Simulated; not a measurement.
# Collinear magnetic orders of 1 ML Ni on Ru(0001), fcc site, 3 substrate layers

Aim: find out whether 1 ML Ni on Ru(0001), fcc site, 3 substrate layers carries moments, and which collinear order costs least.

Calculated with an electronic-structure code; PBEsol; plane-wave spin-polarised DFT, collinear, PAW, relaxation of atoms; PAW set soft_1.

## (1) Set-up

The cell holds 4 atoms: 3 Ru and 1 Ni. Cell: a = 2.706 Å, b = 2.706 Å, c = 20.351 Å, α = 90.0°, β = 90.0°, γ = 120.0°. pseudomorphic film on the measured substrate lattice, hard-sphere layer spacings, unrelaxed, 14 A of vacuum. Vacuum lies along c.

## (2) Coarse relaxation

The free atoms are relaxed at fixed cell.

File input.yaml:

```yaml
crystal:
  lattice:
    - [2.7058, 0.0, 0.0]
    - [-1.3529, 2.343292, 0.0]
    - [0.0, 0.0, 20.351364]
  atoms:
    - { symbol: Ru, position: [0.0, 0.0, 0.343957] }
    - { symbol: Ru, position: [0.666667, 0.333333, 0.449157] }
    - { symbol: Ru, position: [0.0, 0.0, 0.554356] }
    - { symbol: Ni, position: [0.333333, 0.666667, 0.656043], spin: 1.0 }
magnetization:
  spin_polarized: true
kpoints:
  mp_grid: { grid: [10, 10, 1] }
hamiltonian:
  xc: pbesol
  pseudopotentials: { kind: paw, paw: { folder: soft_1 }, xc_functional: pbe }
scf:
  occupations: { method: fermi_dirac, width: 0.15 }
  lower_state_search: "off"
relax:
  adjacent_minimum: "off"
  f_tol: 0.05
  max_steps: 40
```

Command:

```
$ dft run input.yaml --threads 4 --pin off --max-ram 8192MiB --backend cpu --events-out ev --progress --plain --runs-dir out
```

Numbers of over 12 decimals in the logs are rounded to 6 here.

The log of the run:

```text
Warning: the atoms were moved onto the symmetric positions of the space group found under crystal.symmetry.tolerance 1.0e-5 (fractional; no operation is sought that the atoms, as they stand in a round, miss by more than twice it, and no atom is moved by as much as it), and the run uses the moved positions. Before a round's move an operation carried an atom to 2.71e-6 Å from where it should land, the largest such dist [...]
band count auto-derived: 42 (N_el = 66.0; filled up to band 33; 41 by the electrons, moments and atoms)
Engine: dft, aarch64-unknown-linux-gnu
Pseudopotentials: kind: paw
Pseudopotential: Ru, paw, valence charge 16, recommended cutoff 420 eV (normal), soft_1/Ru.paw
Pseudopotential: Ni, paw, valence charge 18, recommended cutoff 420 eV (normal), soft_1/Ni.paw
Functional definition: PBEsol
  exchange = pbesol_x
  correlation = pbesol_c
Crystal: 4 atoms, lattice volume = 129.037 Å³
Basis set: ecut = 420 eV, 2559 PW (Γ), exchange–correlation on 40×40×288 points (8 copies of the dense FFT grid, shifted against one another)
Bands: 42, of which v1, the nominal top of the filled ones, is band 33 counted from 1 (32 counted from 0)
Symmetry: 6 space group operations
Space group: P3m1 (ITA 156), of the structure as read, at distance tolerance 5.1e-5 Å
Magnetic group: BNS 156.49 (UNI 1279), of the structure as read, at distance tolerance 5.1e-5 Å
k-points: 14 of 100 (time reversal used)
Non-local potential: Ru, projectors of the file, l = 0: 3, l = 1: 2, l = 2: 2, l = 3: 1
Non-local potential: Ni, projectors of the file, l = 0: 3, l = 1: 2, l = 2: 3, l = 3: 1
PAW form: soft (Blöchl's): semilocal exchange-correlation on the pseudo side does not see the compensation charge
PAW frozen core: Ru, regenerated for the run's functional, and the local potential with it (the file was generated under x = pbe(κ = 0.804, μ = 0.219515), c = pbe(β = 0.066725))
PAW frozen core: Ni, regenerated for the run's functional, and the local potential with it (the file was generated under x = pbe(κ = 0.804, μ = 0.219515), c = pbe(β = 0.066725))
PAW one-centre angular grid: Ru, 590 points (default); XC on 64 Gauss nodes
PAW one-centre angular grid: Ni, 590 points (default); XC on 64 Gauss nodes
Initial density: superposition of atomic densities (neutral atoms: chi_scale 0, normalization atom)
Starting moments: Σ|m| = 1 μB on 1 of 4 sites
Initial wavefunctions: pseudopotential atomic-orbital guess
Functional: x = pbesol(κ = 0.804, μ = 0.123457), c = pbesol(β = 0.046)
SCF iter   1: F=—  HF=-23257.252767 eV  |F-HF|=—  |Δ(HF+E_count)|=         —  Δρ=1.07e-1 (↑5.18e-2 ↓1.07e-1)  dr2=9.01e1  dr2_m=1.58e0  M=0.107 μB ∫|m|=0.129 μB  β_m=0.30  ethr=3.10e-3  ⟨swp⟩=8.4  Hψ=5510  notcnv=0
preconditioner: auto → LDOS  [metal: Δε(μ)=0.026 eV  Ē_g=6.656 eV  σ=0.150 eV  W_gap=0.04  n_scr=14 (ndim 8)  ℏωp=19.1 eV  f_vac=0.517  D(μ)=3.29/eV (n_scr^D=12)]
spin=Collinear: LDOS preconditioning applied to the charge; magnetization (m = ρ↑ − ρ↓) channel mixes plain (no charge-response kernel on spin).
SCF iter   2: F=—  HF=-23253.194144 eV  |F-HF|=—  |Δ(HF+E_count)|=    4.06e0  Δρ=3.24e-2 (↑3.24e-2 ↓2.46e-2)  dr2=7.64e0  dr2_m=5.73e-2  M=0.494 μB ∫|m|=0.582 μB  β_m=0.30  ethr=3.10e-3  ⟨swp⟩=3.3  Hψ=2831  notcnv=0  defer=5
SCF iter   3: F=—  HF=-23252.348899 eV  |F-HF|=—  |Δ(HF+E_count)|=   8.45e-1  Δρ=1.02e-2 (↑1.02e-2 ↓9.24e-3)  dr2=4.17e-1  dr2_m=2.04e-2  M=0.503 μB ∫|m|=0.610 μB  β_m=1.00  ethr=3.10e-3  ⟨swp⟩=2.3  Hψ=2334  notcnv=0  defer=4
SCF iter   4: F=—  HF=-23252.294479 eV  |F-HF|=—  |Δ(HF+E_count)|=   5.44e-2  Δρ=7.97e-3 (↑6.30e-3 ↓7.97e-3)  dr2=4.05e-1  dr2_m=1.76e-3  M=0.518 μB ∫|m|=0.665 μB  β_m=1.00  ethr=6.32e-4  ⟨swp⟩=2.0  Hψ=1524  notcnv=0  defer=4
[...]
SCF iter  14: F=—  HF=-23252.280814 eV  |F-HF|=—  |Δ(HF+E_count)|=   2.67e-5  Δρ=4.05e-4 (↑4.05e-4 ↓3.11e-4)  dr2=2.31e-4  dr2_m=1.32e-4  M=0.289 μB ∫|m|=0.396 μB  β_m=0.61  ethr=7.15e-7  ⟨swp⟩=2.0  Hψ=1370  notcnv=0  defer=4
SCF iter  15: F=—  HF=-23252.281051 eV  |F-HF|=—  |Δ(HF+E_count)|=   2.37e-4  Δρ=2.19e-4 (↑2.19e-4 ↓1.50e-4)  dr2=2.08e-4  dr2_m=1.19e-5  M=0.226 μB ∫|m|=0.309 μB  β_m=0.58  ethr=3.50e-7  ⟨swp⟩=3.0  Hψ=2320  notcnv=0  defer=4
iter 16 did not close the SCF: its close was put off for a magnetic moment that had not settled (scf_convergence_deferred on its scf_iter line)
SCF iter  16: F=-23252.281076 eV  HF=-23252.281081 eV  |F-HF|=4.89e-6  |Δ(HF+E_count)|=   2.97e-5  Δρ=9.27e-5 (↑7.23e-5 ↓9.27e-5)  dr2=1.67e-5  dr2_m=6.05e-6  M=0.220 μB ∫|m|=0.299 μB  β_m=0.71  ethr=9.47e-8  ⟨swp⟩=3.2  Hψ=4527  notcnv=0
iter 17 did not close the SCF: its close was put off for a magnetic moment that had not settled (scf_convergence_deferred on its scf_iter line)
SCF iter  17: F=-23252.281066 eV  HF=-23252.281098 eV  |F-HF|=3.16e-5  |Δ(HF+E_count)|=   1.70e-5  Δρ=8.42e-5 (↑3.94e-5 ↓8.42e-5)  dr2=3.51e-5  dr2_m=2.51e-6  M=0.207 μB ∫|m|=0.280 μB  β_m=0.74  ethr=2.53e-8  ⟨swp⟩=3.0  Hψ=4393  notcnv=0
iter 18 did not close the SCF: its close was put off for a magnetic moment that had not settled (scf_convergence_deferred on its scf_iter line)
SCF iter  18: F=-23252.281103 eV  HF=-23252.281102 eV  |F-HF|=1.86e-7  |Δ(HF+E_count)|=   4.80e-6  Δρ=3.12e-5 (↑3.12e-5 ↓2.45e-5)  dr2=6.47e-7  dr2_m=8.44e-7  M=0.199 μB ∫|m|=0.269 μB  β_m=0.86  ethr=2.53e-8  ⟨swp⟩=2.4  Hψ=3828  notcnv=0
SCF iter  19: F=-23252.281090 eV  HF=-23252.281106 eV  |F-HF|=1.65e-5  |Δ(HF+E_count)|=   3.82e-6  Δρ=3.07e-5 (↑3.07e-5 ↓1.80e-5)  dr2=1.70e-5  dr2_m=7.60e-8  M=0.189 μB ∫|m|=0.255 μB  ethr=9.80e-10  ⟨swp⟩=1.1  Hψ=3999  notcnv=0
SCF 1 converged in 19 iterations: F = -23252.281090 eV  dr2 = 1.70e-5
[...]
relax step   1: F+E_penalty+E_count = -23252.28108973 eV  Δ(F+E_penalty+E_count) = +0.000e0 eV  max|allowed force component| = 1.090e0 eV/Å  Δτ_max = 0.0000 Å  (19 SCF iters, dr2 threshold 6.25e-5 eV, accepted)
[...]
relax step   2: F+E_penalty+E_count = -23252.32324930 eV  Δ(F+E_penalty+E_count) = -4.216e-2 eV  max|allowed force component| = 1.000e0 eV/Å  Δτ_max = 0.1950 Å  (16 SCF iters, dr2 threshold 7.42e-5 eV, accepted)
[...]
relax step   4: F+E_penalty+E_count = -23252.37786345 eV  Δ(F+E_penalty+E_count) = -1.240e-3 eV  max|allowed force component| = 1.624e-2 eV/Å  Δτ_max = 0.0098 Å  (15 SCF iters, accepted)
SCF converged after 15 iterations
Magnetization: 0.0001 μB (33.0000 up, 33.0000 down)
Absolute magnetization: 0.0001 μB (∫|ρ↑−ρ↓|, with the PAW one-centre terms)
Spin contamination: 0.0000 ħ² per cell (⟨S²⟩ above its minimum at these occupations)
Per-site moments (μB) at R_I (Å): [(-1.7036087468982425e-6, 1.057897), (-7.596278839456399e-6, 1.057897), (1.6022658721268775e-5, 1.044800), (7.704051107859623e-5, 1.044800)]
Free energy (F): -23252.377863 eV
Harris-Foulkes:  -23252.377863 eV  (|F-HF|=2.44e-10)
Internal energy: -23251.992005 eV  (E = F + TS)
E sigma→0 (E₀):  -23252.184934 eV
Entropy (-TS):   -0.385859 eV (-96.465 meV/atom)
Fermi energy:    5.916918 eV
--- Per-component energies (eV) ---
  E_band       = -1494.387391
  E_kinetic    = 1715.652258
  E_local      = -83134.341481  (includes V_loc(G=0)·N_el)
  E_nonlocal   = 1133.001792
  E_hartree    = 40518.866362
  E_xc         = -615.543966
  E_vxc        = -783.687270  (∫ρ·V_xc dr)
  E_paw        = -11945.381227  (= ΣΔE_a)
  E_vpaw       = -1462.746364  (= ΣTr[D̂ρ^β])
  E_aug_tail   = 0.002805  (compensation charges beyond the density's cutoff)
  E_ewald      = 29074.794273
  E_core_change = 0.957179  (= ΣΔE_core)
  E_smearing   = -0.385859  (= −TS)
  E_closure    = -0.000000  (closes the sum)
  Σ components = -23252.377863   (vs F -23252.377863, Δ=0.00e0)
--- Forces (eV/Å), atoms counted from 1 ---
  atom   1  Ru     0.00000000     0.00000000     0.00866018
  atom   2  Ru     0.00000000     0.00000000    -0.01624330
  atom   3  Ru    -0.00000000    -0.00000000     0.00713673
  atom   4  Ni     0.00000000     0.00000000     0.00043657
  max |Σ_I F_I| component: 9.82e-6 eV/Å
--- Relaxed structure (4 steps of the walk, 4 accepted, 0 SCFs on fresh bases) ---
  F+E_penalty+E_count = -23252.37786345 eV   max|allowed force component| = 1.624e-2 eV/Å
  atoms:
    - { symbol: Ru, position: [4.877965109794348e-18, 0, 0.349799] }
    - { symbol: Ru, position: [0.666667, 0.333333, 0.449737] }
    - { symbol: Ru, position: [-1.127031820948103e-18, 0, 0.553006] }
    - { symbol: Ni, position: [0.333333, 0.666667, 0.650971] }
```

Run time: 26 s. Hardware: 4 threads of Arm Neoverse V1, shared host; peak memory 0.48 GiB.

Step by step:

```tsv
step	energy less that of the first step (eV)	largest force component (eV/Å)
1	0.0000	1.0898
2	-0.0422	1.0002
3	-0.0955	0.1776
4	-0.0968	0.0162
```

The run keeps the 6 symmetry operations that it works with, so distortions that break them were not tested.

The atoms that moved most (Å):

```tsv
atom	dx	dy	dz	length
Ru1	0.000	0.000	0.119	0.119
Ni4	0.000	0.000	-0.103	0.103
Ru3	0.000	0.000	-0.027	0.027
Ru2	0.000	0.000	0.012	0.012
```

The relaxation ends 24 meV an atom lower, with a largest force component of 0.016 eV/Å.

## (3) Relaxation

Starting from the last geometry, the atoms are relaxed further.

input.yaml, the sections that differ from step 2:

```yaml
crystal:
  lattice:
    - [2.70580027, 0.0, 0.0]
    - [-1.35290013, 2.34329177, 0.0]
    - [0.0, 0.0, 20.351364]
  atoms:
    - { symbol: Ru, position: [0.0, 0.0, 0.34979858] }
    - { symbol: Ru, position: [0.66666667, 0.33333333, 0.44973746] }
    - { symbol: Ru, position: [0.0, 0.0, 0.55300633] }
    - { symbol: Ni, position: [0.33333333, 0.66666667, 0.65097063], spin: 1.0 }
kpoints:
  mp_grid: { grid: [14, 14, 1] }
relax:
  adjacent_minimum: "off"
  f_tol: 0.01
  max_steps: 60
# magnetization, hamiltonian, scf: as in step 2
```

The log of the run:

```text
[...]
Crystal: 4 atoms, lattice volume = 129.037 Å³
Basis set: ecut = 420 eV, 2559 PW (Γ), exchange–correlation on 40×40×288 points (8 copies of the dense FFT grid, shifted against one another)
Bands: 42, of which v1, the nominal top of the filled ones, is band 33 counted from 1 (32 counted from 0)
Symmetry: 6 space group operations
[...]
k-points: 24 of 196 (time reversal used)
[...]
Starting moments: Σ|m| = 1 μB on 1 of 4 sites
[...]
SCF iter   1: F=—  HF=-23257.274791 eV  |F-HF|=—  |Δ(HF+E_count)|=         —  Δρ=1.06e-1 (↑5.06e-2 ↓1.06e-1)  dr2=8.45e1  dr2_m=1.56e0  M=0.114 μB ∫|m|=0.139 μB  β_m=0.30  ethr=3.10e-3  ⟨swp⟩=9.0  Hψ=9755  notcnv=0
[...]
SCF iter  28: F=-23252.384034 eV  HF=-23252.384034 eV  |F-HF|=2.12e-8  |Δ(HF+E_count)|=   4.11e-9  Δρ=2.69e-6 (↑2.64e-6 ↓2.69e-6)  dr2=2.26e-8  dr2_m=1.35e-9  M=0.000 μB ∫|m|=0.000 μB  ethr=6.80e-10  ⟨swp⟩=2.1  Hψ=5998  notcnv=0
[...]
SCF 1 converged in 28 iterations: F = -23252.384034 eV  dr2 = 2.26e-8
[...]
relax step   1: F+E_penalty+E_count = -23252.38403385 eV  Δ(F+E_penalty+E_count) = +0.000e0 eV  max|allowed force component| = 2.146e-2 eV/Å  Δτ_max = 0.0000 Å  (28 SCF iters, dr2 threshold 2.50e-6 eV, accepted)
[...]
SCF 2 converged in 7 iterations: F = -23252.384050 eV  dr2 = 6.12e-10
relax step   2: F+E_penalty+E_count = -23252.38404964 eV  Δ(F+E_penalty+E_count) = -1.579e-5 eV  max|allowed force component| = 9.708e-3 eV/Å  Δτ_max = 0.0022 Å  (7 SCF iters, accepted)
SCF converged after 7 iterations
Magnetization: 0.0001 μB (33.0000 up, 33.0000 down)
Absolute magnetization: 0.0001 μB (∫|ρ↑−ρ↓|, with the PAW one-centre terms)
[...]
Per-site moments (μB) at R_I (Å): [(-4.370577947186692e-6, 1.057097), (-5.495226177540708e-6, 1.057097), (1.243422652898018e-5, 1.044941), (7.921681807594491e-5, 1.044941)]
Free energy (F): -23252.384050 eV
[...]
Internal energy: -23252.008749 eV  (E = F + TS)
E sigma→0 (E₀):  -23252.196399 eV
Entropy (-TS):   -0.375301 eV (-93.825 meV/atom)
Fermi energy:    5.909664 eV
[...]
--- Forces (eV/Å), atoms counted from 1 ---
  atom   1  Ru    -0.00000000    -0.00000000    -0.00970769
  atom   2  Ru    -0.00000000    -0.00000000     0.00352215
  atom   3  Ru     0.00000000     0.00000000     0.00375054
  atom   4  Ni    -0.00000000    -0.00000000     0.00243573
  max |Σ_I F_I| component: 7.38e-7 eV/Å
--- Relaxed structure (2 steps of the walk, 2 accepted, 0 SCFs on fresh bases) ---
  F+E_penalty+E_count = -23252.38404964 eV   max|allowed force component| = 9.708e-3 eV/Å
  atoms:
    - { symbol: Ru, position: [0, 0, 0.349905] }
    - { symbol: Ru, position: [0.666667, 0.333333, 0.449724] }
    - { symbol: Ru, position: [0, 0, 0.552949] }
    - { symbol: Ni, position: [0.333333, 0.666667, 0.650935] }
```

Wall time 24 s (4 threads); peak memory 0.54 GiB; 92 s of CPU time.

Hardly anything moved in the relaxation; the energy changed by under 0.2 meV an atom.

(Part 1 of 2 ends here.)

[Logs and program files are shortened in this print: banners, set-up blocks, solver, clock and traceback lines can be left out without a mark of their own.]

[Logs are printed without paths, hosts, clocks, repeated set-up lines and the standing remarks that a program may print on its own settings, such as how far it seeks lower states.]

[Hosts, paths, dates, database ids (printed as entryN), source tags and the programs' standing remarks are cut or masked in the printed files.]

[Where a cell is said to come from a database of computed structures, the database is the Materials Project.]
